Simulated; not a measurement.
# linear La chain: one bond drawn out, part 5 of 5

How fast does the current decay across a gap in a linear La chain?

DFT revPBE, plane waves, PAW; relaxation of a chain's period (the session's first sound run).

So far, conductance of the junction (G₀): step 4 (the open system, stretch of the bond -0.2 Å, k-mesh 1×1×4) 3.86; step 9 (stretch of the bond 1.8 Å) 1.24; step 11 (stretch of the bond 2.5 Å) 0.845; step 12 (stretch of the bond 3.3 Å) 0.419; step 13 (stretch of the bond 4.2 Å, k-mesh 1×1×3) 0.120.

**16. A varied input**

This step: DFT revPBE, plane waves, PAW; transmission of a junction in a chain; changed: hamiltonian.dispersion = "d3bjatm", magnetization = {"spin_polarized": true}.

The atoms of the transmission run (1.2 Å) are kept and the input is varied, to see whether the result depends on it.

Contents of input.yaml:

```yaml
crystal:
  lattice:
    - [7.5, 0.0, 0.0]
    - [0.0, 7.5, 0.0]
    - [0.0, 0.0, 37.1817707276]
  atoms:
    - { symbol: La, position: [0.5, 0.5, 0.0], spin: 0.2 }
    - { symbol: La, position: [0.5, 0.5, 0.080643843], spin: 0.2 }
    - { symbol: La, position: [0.5, 0.5, 0.161287687], spin: 0.2 }
    - { symbol: La, position: [0.5, 0.5, 0.24193153], spin: 0.2 }
    - { symbol: La, position: [0.5, 0.5, 0.322575373], spin: 0.2 }
    - { symbol: La, position: [0.5, 0.5, 0.403219217], spin: 0.2 }
    - { symbol: La, position: [0.5, 0.5, 0.51613694], spin: 0.2 }
    - { symbol: La, position: [0.5, 0.5, 0.596780783], spin: 0.2 }
    - { symbol: La, position: [0.5, 0.5, 0.677424627], spin: 0.2 }
    - { symbol: La, position: [0.5, 0.5, 0.75806847], spin: 0.2 }
    - { symbol: La, position: [0.5, 0.5, 0.838712313], spin: 0.2 }
    - { symbol: La, position: [0.5, 0.5, 0.919356157], spin: 0.2 }
kpoints:
  mp_grid: { grid: [1, 1, 4] }
scf:
  occupations: { method: fermi_dirac, width: 0.05 }
hamiltonian:
  xc: revpbe
  dispersion: d3bjatm
output:
  transmission:
    e_range: [-2, 2]
    de: 0.035
    kmesh: [1, 1]
    reduced_basis: true
    leads: [[11, 0]]
  dos: { projected: true, e_range: [-4, 3] }
  write_potential: true
  write_density: true
  volumetric_format: npy
magnetization:
  spin_polarized: true
```

Command:

```bash
$ dft run input.yaml --threads 4 --pin off --max-ram 8192MiB --backend cpu --events-out ev --progress --plain --runs-dir out
```

Numbers of over 12 decimals in the logs are rounded to 6 here.

The program printed:

```text
[...]
Crystal: 12 atoms, lattice volume = 2091.475 Å³
Basis set: ecut = 420 eV, 40925 PW (Γ)
Bands: 81, of which v1, the nominal top of the filled ones, is band 66 counted from 1 (65 counted from 0)
Symmetry: 16 space group operations
[...]
k-points: 3 of 4
[...]
Starting moments: Σ|m| = 2.4 μB on 12 of 12 sites
[...]
SCF iter   1: F=—  HF=-75068.663397 eV  |F-HF|=—  |Δ(HF+E_count)|=         —  Δρ=1.67e-2 (↑1.67e-2 ↓1.54e-2)  dr2=1.01e2  dr2_m=4.45e-2  M=3.007 μB ∫|m|=3.007 μB  β_m=0.30  ethr=3.10e-3  ⟨swp⟩=4.0  Hψ=4722  notcnv=0
[...]
SCF iter  32: F=-75063.053648 eV  HF=-75063.053648 eV  |F-HF|=2.55e-9  |Δ(HF+E_count)|=   2.98e-8  Δρ=1.93e-7 (↑1.93e-7 ↓1.70e-7)  dr2=4.38e-9  dr2_m=3.98e-10  M=2.531 μB ∫|m|=7.407 μB  ethr=4.96e-12  ⟨swp⟩=5.3  Hψ=1630  notcnv=0
SCF 1 converged in 32 iterations: F = -75063.053648 eV  dr2 = 4.38e-9
[...]
at 1 of the mixer's solves, the last at iteration 10, it left a direction of its history that read negative out of its fit and stepped the other way along it
[...]
transmission: 94 of 564 steps passed
transmission: 141 of 564 steps passed
[...]
transmission: 564 of 564 steps passed
[...]
SCF converged after 32 iterations
Magnetization: 2.5314 μB (67.2657 up, 64.7343 down)
Absolute magnetization: 7.6020 μB (∫|ρ↑−ρ↓|, with the PAW one-centre terms)
[...]
Per-site moments (μB) at R_I (Å): [(0.089752, 1.236873), (-0.135844, 1.236873), (0.090985, 1.236873), (-0.053480, 1.236873), (0.115404, 1.236873), (0.447681, 1.236873), (0.447681, 1.236873), (0.115404, 1.236873), (-0.053480, 1.236873), (0.090985, 1.236873), (-0.135844, 1.236873), (0.089752, 1.236873)]
Free energy (F): -75063.053648 eV
[...]
Internal energy: -75062.864344 eV  (E = F + TS)
E sigma→0 (E₀):  -75062.958996 eV
Entropy (-TS):   -0.189305 eV (-15.775 meV/atom)
Fermi energy:    0.181885 eV
[...]
--- Band table (eV; the first three rows and the last of 6) ---
  k-point 0 ↑: bands = [... 62 lower, -0.2007, -0.2007, -0.1826, -0.1780, 0.0802, 0.3137, 0.3137, 0.3439, ... 24 higher]
  k-point 1 ↑: bands = [... 62 lower, -0.2327, -0.1611, -0.1611, -0.0614, 0.0604, 0.2931, 0.2931, 0.3272, ... 24 higher]
  k-point 2 ↑: bands = [... 62 lower, -0.2077, -0.1325, -0.1325, -0.0031, 0.0954, 0.1991, 0.2736, 0.2736, ... 24 higher]
  k-point 2 ↓: bands = [... 62 lower, -0.0661, 0.0192, 0.2650, 0.2650, 0.3073, 0.3198, 0.4281, 0.4281, ... 24 higher]
--- Transmission ---
  basis      : 497 plane waves across, 47 finite elements along
  points     : 1, standing for a mesh of 1 x 1
[...]
filled         : 54.1 meV over the level at which it is neutral
    channels       : 4.000000e0 up, 4.000000e0 down
[...]
junction   : crystal 0 to crystal 0, -1.50 to 32.68 Å
    transmission   : 1.022792e0 up, 8.063203e-1 down
    error estimate : 2.599389e-4 up, 2.513755e-4 down from the reduction of the transverse basis, at the most 3.883817e-3 at 0.905000 eV
    conductance    : 1.2822e14 S/m² at 300 K (1.2843e14 on every other energy)
[...]
resistance     : 5.9582e-3 Ω µm² beyond half of each lead's own
```

Run time: 4.3 min. Hardware: 4 threads of Arm Neoverse V2, shared host; peak memory 4.8 GiB.

This step gave:

```yaml
energy_at_zero_smearing: -75062.9590 eV
total_moment: 2.531 μB
absolute_moment: 7.602 μB
transmission_at_the_energy_nearest_the_fermi_level_spin_up: 1.023
transmission_at_the_energy_nearest_the_fermi_level_spin_down: 0.8063
channels_at_the_energy_nearest_the_fermi_level_spin_up: 4
channels_at_the_energy_nearest_the_fermi_level_spin_down: 4
step_of_the_lead_s_hamiltonian: 135.6 meV
conductance_of_the_junction: 0.9309 G₀
```

Transmission against energy, zero at the Fermi level:

```
energy (eV)  spin up  spin down
     -2.000        0          0
     -1.790        0          0
     -1.615        0          0
     -1.405        0          0
     -1.195  0.00502          0
     -0.985    0.274      0.907
     -0.845     2.75      0.881
     -0.810     2.06      0.807
     -0.600     1.98       1.12
     -0.530     2.79       1.09
     -0.390     1.48      0.903
     -0.215     1.06      0.461
     -0.005     1.02      0.806
      0.205     1.15       1.80
      0.415     1.63       3.37
      0.520     3.18       3.23
      0.590     3.05       3.19
      0.695     1.03       3.95
      0.800    0.825       1.73
      0.905     2.03       2.79
      1.010    0.134       1.09
      1.185   0.0998    0.00149
      1.395   0.0847     0.0259
      1.605    0.812     0.0427
      1.815    0.920       1.31
```

Site moment by atom:

```
atom  site moment (μB)
 La1             0.090
 La2            -0.136
 La3             0.091
 La4            -0.053
 La5             0.115
 La6             0.448
 La7             0.448
 La8             0.115
 La9            -0.053
La10             0.091
La11            -0.136
La12             0.090
```

It took 4.3 min against 93 s for the run it varies, and the conductance is 0.931 G₀ against 1.85 G₀.

Side by side:

```
                        quantity  this run  the run it varies  difference
               total moment (μB)    2.5314                  0        2.53
            absolute moment (μB)    7.6020                  0        7.60
conductance of the junction (G₀)   0.93086             1.8497      -0.919
```

One result that differs is the total moment, 2.53 μB against 0 μB.

**17. A repeat with changed settings**

This step: DFT revPBE, plane waves, PAW; transmission of a junction in a chain; changed: output.transmission.leads = [[0, 15]], scf.max_iter = 50.

The input of the transmission run (1.2 Å) is made doubtful on purpose.

Contents of input.yaml:

```yaml
crystal:
  lattice:
    - [7.5, 0.0, 0.0]
    - [0.0, 7.5, 0.0]
    - [0.0, 0.0, 37.1817707276]
  atoms:
    - { symbol: La, position: [0.5, 0.5, 0.0] }
    - { symbol: La, position: [0.5, 0.5, 0.080643843] }
    - { symbol: La, position: [0.5, 0.5, 0.161287687] }
    - { symbol: La, position: [0.5, 0.5, 0.24193153] }
    - { symbol: La, position: [0.5, 0.5, 0.322575373] }
    - { symbol: La, position: [0.5, 0.5, 0.403219217] }
    - { symbol: La, position: [0.5, 0.5, 0.51613694] }
    - { symbol: La, position: [0.5, 0.5, 0.596780783] }
    - { symbol: La, position: [0.5, 0.5, 0.677424627] }
    - { symbol: La, position: [0.5, 0.5, 0.75806847] }
    - { symbol: La, position: [0.5, 0.5, 0.838712313] }
    - { symbol: La, position: [0.5, 0.5, 0.919356157] }
kpoints:
  mp_grid: { grid: [1, 1, 4] }
scf:
  occupations: { method: fermi_dirac, width: 0.05 }
  max_iter: 50
hamiltonian:
  xc: revpbe
output:
  transmission:
    e_range: [-2, 2]
    de: 0.035
    kmesh: [1, 1]
    reduced_basis: true
    leads: [[0, 15]]
  dos: { projected: true, e_range: [-4, 3] }
  write_potential: true
  write_density: true
  volumetric_format: npy
```

The program printed:

```text
Error: inconsistent input (output.transmission.leads, crystal): the lead [0, 15] names a site that the cell does not have: it has 12, counted from 0.
List the leads and leave barriers out. Name each by two sites of one ion a step apart, counted from 0. A search, which can't tell a lead from a barrier or a film with its gap, finds:
  [11, 0]  La1, period 2.9985 Å from a height of 32.68 Å
```

Run time: 0.14 s. Hardware: 4 threads; peak memory 0.13 GiB.

The program refused the input before any cycle.

The program's message: “Error: inconsistent input (output.transmission.leads, crystal): the lead [0, 15] names a site that the cell does not have: it has 12, counted from 0.”

The change that led to it: output.transmission.leads = [[0, 15]].

**18. Results**

| Quantity | Value |
| --- | --- |
| conductance, bond stretched by -0.2 Å | 3.86 G₀ |
| conductance, bond stretched by 0.3 Å | 3.73 G₀ |
| conductance, bond stretched by 0.7 Å | 2.87 G₀ |
| conductance, bond stretched by 1.2 Å | 1.85 G₀ |
| conductance, bond stretched by 1.8 Å | 1.24 G₀ |
| conductance, bond stretched by 2.5 Å | 0.845 G₀ |
| conductance, bond stretched by 3.3 Å | 0.419 G₀ |
| conductance, bond stretched by 4.2 Å | 0.120 G₀ |
| mean slope of −ln G over the 4 widest gaps | 0.97 per Å, one decade in 2.37 Å |

In words: The conductance falls from 3.86 G₀ to 0.120 G₀ as the bond goes from -0.2 to 4.2 Å of stretch. The fit over the 4 widest gaps begins near contact or bends, so its slope of 0.97 per Å is a mean and no vacuum decay constant. The other bonds were kept at the relaxed length, so the jump to contact of a real chain is absent. Transport is coherent and elastic here: the atoms are frozen, so scattering by vibrations plays no part. Spin-orbit coupling is left out, which matters for the bands of heavy atoms. No search over magnetic orders was made; another may lie lower. In 1 run the program finds the step of the lead's Hamiltonian too large, so longer leads may change the transmission. One term of the program's error estimate for a conductance, of a junction or of the perfect wire, reaches 50 % in this session. The lead's cell of one atom keeps the chain straight and evenly spaced; a zigzag or dimerised form may lie lower.

[Logs are printed without paths, hosts, clocks, repeated set-up lines and the standing remarks that a program may print on its own settings, such as how far it seeks lower states.]

[Hosts, paths, dates, database ids (printed as entryN), source tags and the programs' standing remarks are cut or masked in the printed files.]
